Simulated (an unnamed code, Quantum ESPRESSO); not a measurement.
# 2H-WSTe, 1 layer: capacitance across a vacuum gap, part 4 of 5

How does the Fermi level of 2H-WSTe, 1 layer move as charge is added against a counter-electrode?

Quantum ESPRESSO 7.5; plane-wave DFT, PBE, GBRV ultrasoft pseudopotentials; geometry by the unnamed code with PAW datasets.

So far. Step 8 (Self-consistent run: charge 0.0588 e): The electrode's potential over the Fermi level goes from 7.858 to 10.145 eV, the far face's from 4.193 to 4.215 eV. Step 8 (Self-consistent run: charge 0.0588 e): Gauss's law asks for a slope of 180.95 q/A = 1.084 eV/Å in the gap; the run gives 1.079.

### Step 10. Self-consistent run: between two electrodes with a field of 0.004 Ry/bohr

bc2 puts electrodes at both ends of the cell; esm_efield times the cell length sets the bias between them, and the slab stays neutral.

bc2.in

```
&control
  prefix = 'bc2'
  outdir = './out'
  pseudo_dir = './pseudo'
  calculation = 'scf'
  tprnfor = .true.
/
&system
  ibrav = 0
  nat = 3
  ntyp = 3
  ecutwfc = 40
  ecutrho = 200
  occupations = 'smearing'
  smearing = 'fd'
  degauss = 0.004
  assume_isolated = 'esm'
  esm_bc = 'bc2'
  esm_efield = 0.004
/
&electrons
  conv_thr = 1e-07
  mixing_beta = 0.4
  electron_maxstep = 120
  mixing_mode = 'local-TF'
/
ATOMIC_SPECIES
  Te  127.6000  te_pbe_v1.uspp.F.UPF
  W   183.8400  w_pbe_v1.2.uspp.F.UPF
  S   32.0600  s_pbe_v1.4.uspp.F.UPF
CELL_PARAMETERS angstrom
  3.36648409563339 0.00000000000000 -0.00000000000000
  -1.68324204781669 2.91546074825479 -0.00000000000000
  -0.00000000000000 -0.00000000000000 19.71365019120000
ATOMIC_POSITIONS crystal
  Te  0.333333333333 0.666666666667 -0.086035731287
  W   -0.000000000000 -0.000000000000 0.010933918275
  S   0.333333333333 0.666666666667 0.086035731287
K_POINTS automatic
  30 30 1 0 0 0
```

Command:

```bash
$ OMP_NUM_THREADS=1 mpirun -n 4 pw.x -nk 4 -in bc2.in > bc2.out
```

Output:

```text
[banner, memory and clock lines left out]
Program PWSCF v.7.5 starts
[citation notice left out]

[...]
Message from routine setup:
[...]
bravais-lattice index     =            0
     lattice parameter (alat)  =       6.3617  a.u.
     unit-cell volume          =    1305.7121 (a.u.)^3
     number of atoms/cell      =            3
     number of atomic types    =            3
     number of electrons       =        26.00
     number of Kohn-Sham states=           17
     kinetic-energy cutoff     =      40.0000  Ry
     charge density cutoff     =     200.0000  Ry
     scf convergence threshold =      1.0E-07
     mixing beta               =       0.4000
     number of iterations used =            8  local-TF  mixing
     Exchange-correlation=  SLA  PW   PBX  PBC
                           (   1   4   3   4   0   0   0)

     Effective Screening Medium Method
     Boundary Conditions: Metal-Slab-Metal
     total charge in unit cell        =   0.0000
     field strength                   =   0.0040 Ry/a.u.
     grid points for fit at edges     =        4

[...]
PseudoPot. # 1 for Te read from file:
     ./pseudo/te_pbe_v1.uspp.F.UPF
     Pseudo is Ultrasoft + core correction, Zval =  6.0
     Generated by new atomic code, or converted to UPF format
     Using radial grid of  891 points,  5 beta functions with:
                l(1) =   0
                l(2) =   0
                l(3) =   1
                l(4) =   1
                l(5) =   2
     Q(r) pseudized with  6 coefficients,  rinner =    1.800   1.800   1.800
                                                       1.800   1.800

     PseudoPot. # 2 for W  read from file:
     ./pseudo/w_pbe_v1.2.uspp.F.UPF
     Pseudo is Ultrasoft + core correction, Zval = 14.0
     Generated by new atomic code, or converted to UPF format
     Using radial grid of  923 points,  8 beta functions with:
                l(1) =   0
                l(2) =   0
                l(3) =   0
                l(4) =   1
                l(5) =   1
                l(6) =   2
                l(7) =   2
                l(8) =   3
     Q(r) pseudized with  6 coefficients,  rinner =    1.350   1.350   1.350
                                                       1.350   1.350   1.350
                                                       1.350

     PseudoPot. # 3 for S  read from file:
     ./pseudo/s_pbe_v1.4.uspp.F.UPF
     Pseudo is Ultrasoft + core correction, Zval =  6.0
     Generated by new atomic code, or converted to UPF format
     Using radial grid of  907 points,  6 beta functions with:
                l(1) =   0
                l(2) =   0
                l(3) =   1
                l(4) =   1
                l(5) =   2
                l(6) =   2
     Q(r) pseudized with  8 coefficients,  rinner =    1.300   1.300   1.300
                                                       1.300   1.300

     atomic species   valence    mass     pseudopotential
     Te                6.00   127.60000     Te( 1.00)
     W                14.00   183.84000     W ( 1.00)
     S                 6.00    32.06000     S ( 1.00)

      6 Sym. Ops. (no inversion) found

[...]
number of k points=    91  Fermi-Dirac smearing, width (Ry)=  0.0040
[...]
Dense  grid:    62405 G-vectors     FFT dimensions: (  30,  30, 180)

     Smooth grid:    44519 G-vectors     FFT dimensions: (  25,  25, 150)

     Initial potential from superposition of free atoms

     starting charge      25.8994, renormalised to      26.0000

     negative rho (up, down):  6.526E-02 0.000E+00
     Starting wfcs are   21 randomized atomic wfcs

     Self-consistent Calculation

     iteration #  1     ecut=    40.00 Ry     beta= 0.40
     Davidson diagonalization with overlap
     ethr =  1.00E-02,  avg # of iterations =  1.9

     Threshold (ethr) on eigenvalues was too large:
     Diagonalizing with lowered threshold

     Davidson diagonalization with overlap
     ethr =  8.09E-04,  avg # of iterations =  5.2

     negative rho (up, down):  6.576E-02 0.000E+00

     total energy              =    -209.81132868 Ry
     estimated scf accuracy    <       0.23318485 Ry

     iteration #  2     ecut=    40.00 Ry     beta= 0.40
[...]
negative rho (up, down):  6.778E-02 0.000E+00

[...]
total energy              =    -209.77656186 Ry
     estimated scf accuracy    <       0.15298814 Ry

     iteration #  3     ecut=    40.00 Ry     beta= 0.40
[...]
negative rho (up, down):  6.797E-02 0.000E+00

[...]
total energy              =    -209.79229093 Ry
     estimated scf accuracy    <       0.01339218 Ry

     iteration #  4     ecut=    40.00 Ry     beta= 0.40
[...]
negative rho (up, down):  6.784E-02 0.000E+00

[...]
total energy              =    -209.81139250 Ry
     estimated scf accuracy    <       0.00797994 Ry

     iteration #  5     ecut=    40.00 Ry     beta= 0.40
[...]
negative rho (up, down):  6.831E-02 0.000E+00

[...]
total energy              =    -209.81072575 Ry
     estimated scf accuracy    <       0.00532963 Ry

     iteration #  6     ecut=    40.00 Ry     beta= 0.40
[...]
negative rho (up, down):  6.757E-02 0.000E+00

[...]
total energy              =    -209.81193333 Ry
     estimated scf accuracy    <       0.00425243 Ry

[...]
iteration # 15     ecut=    40.00 Ry     beta= 0.40
[...]
negative rho (up, down):  6.816E-02 0.000E+00

[...]
total energy              =    -209.81207080 Ry
     estimated scf accuracy    <       0.00000169 Ry

     iteration # 16     ecut=    40.00 Ry     beta= 0.40
[...]
negative rho (up, down):  6.819E-02 0.000E+00

[...]
total energy              =    -209.81206904 Ry
     estimated scf accuracy    <       0.00000032 Ry

     iteration # 17     ecut=    40.00 Ry     beta= 0.40
[...]
negative rho (up, down):  6.821E-02 0.000E+00

[...]
total energy              =    -209.81207115 Ry
     estimated scf accuracy    <       0.00000013 Ry

     iteration # 18     ecut=    40.00 Ry     beta= 0.40
[...]
negative rho (up, down):  6.821E-02 0.000E+00

[...]
End of self-consistent calculation

          k = 0.0000 0.0000 0.0000 (  5571 PWs)   bands (ev):

   -78.1299 -42.3554 -42.2470 -42.2470 -18.0794 -16.7181 -10.0287  -6.8854
    -6.8854  -6.6246  -4.8989  -4.8989  -3.9345  -1.3140  -1.3139  -0.3685
    -0.3683

          k = 0.0000 0.0385 0.0000 (  5567 PWs)   bands (ev):

   -78.1298 -42.3551 -42.2488 -42.2473 -18.0635 -16.7075 -10.0094  -6.9639
    -6.8781  -6.5824  -4.9340  -4.9168  -3.9397  -1.3395  -1.2984  -0.5015
    -0.3896

[...]
the Fermi energy is    -3.3253 ev

!    total energy              =    -209.81207424 Ry
     estimated scf accuracy    <       0.00000009 Ry
     smearing contrib. (-TS)   =      -0.00000008 Ry
     internal energy E=F+TS    =    -209.81207416 Ry

     The total energy is F=E-TS. E is the sum of the following terms:
     one-electron contribution =   -3878.84588776 Ry
     hartree contribution      =    1935.61739839 Ry
     xc contribution           =     -64.16944618 Ry
     ewald contribution        =    1797.58586139 Ry

     convergence has been achieved in  18 iterations

     negative rho (up, down):  6.821E-02 0.000E+00

     Forces acting on atoms (cartesian axes, Ry/au):

     atom    1 type  1   force =     0.00000000    0.00000000   -0.00733323
     atom    2 type  2   force =     0.00000000    0.00000000    0.00623046
     atom    3 type  3   force =     0.00000000    0.00000000    0.00093428

     Total force =     0.009668     Total SCF correction =     0.000641

[...]
```

This step gave:

```
Fermi energy                                                   : -3.325 eV
slope of the potential below                                   : -0.2472 eV/Å
vacuum line at the lower end of the cell, over the Fermi level : 5.353 eV
slope of the potential above                                   : -0.2471 eV/Å
vacuum line at the upper end of the cell, over the Fermi level : 3.325 eV
```

Electrostatic potential energy of an electron; zero at the Fermi level, which the smearing puts inside the gap. Table of potential energy, planar mean by z:

| z (Å) | potential energy, planar mean (eV) |
| --- | --- |
| -9.5 | 5.26 |
| -9.0 | 5.14 |
| -8.5 | 5.02 |
| -8.0 | 4.90 |
| -7.5 | 4.77 |
| -7.0 | 4.65 |
| -6.5 | 4.52 |
| -6.0 | 4.40 |
| -5.5 | 4.27 |
| -5.0 | 4.15 |
| -4.5 | 4.01 |
| -4.0 | 3.81 |
| -3.5 | 3.37 |
| -3.0 | 1.84 |
| -2.5 | 0.500 |
| -2.0 | 17.2 |
| -1.5 | 20.2 |
| -1.0 | 1.20 |
| -0.5 | -6.32 |
| 0.0 | -10.7 |
| 0.5 | -10.4 |
| 1.0 | -7.13 |
| 1.5 | -11.7 |
| 2.0 | -8.49 |
| 2.5 | 1.35 |
| 3.0 | 4.20 |
| 3.5 | 4.72 |
| 4.0 | 4.73 |
| 4.5 | 4.64 |
| 5.0 | 4.52 |
| 5.5 | 4.40 |
| 6.0 | 4.28 |
| 6.5 | 4.15 |
| 7.0 | 4.03 |
| 7.5 | 3.91 |
| 8.0 | 3.78 |
| 8.5 | 3.66 |
| 9.0 | 3.54 |
| 9.5 | 3.41 |

The set field of 0.103 V/Å over 19.7 Å is a bias of 2.03 V; the two ends of the cell differ by 2.03 eV. The slope in the vacuum is 0.247 eV/Å in size, more than the set field: the sheet's own dipole step, 1.43 eV at zero charge, adds to what the vacuum must drop, and the slab carries little of it.

(Part 4 of 5 ends here.)

[Logs are printed without paths, hosts, clocks, repeated set-up lines and the standing remarks that a program may print on its own settings, such as how far it seeks lower states.]

[Hosts, paths, dates, database ids (printed as entryN), source tags and the programs' standing remarks are cut or masked in the printed files.]

[Maps of the electrostatic potential energy from the unnamed code leave out the sawtooth potential of an applied field or a dipole correction, so their vacuum need not be flat; planar profiles and work functions include it.]
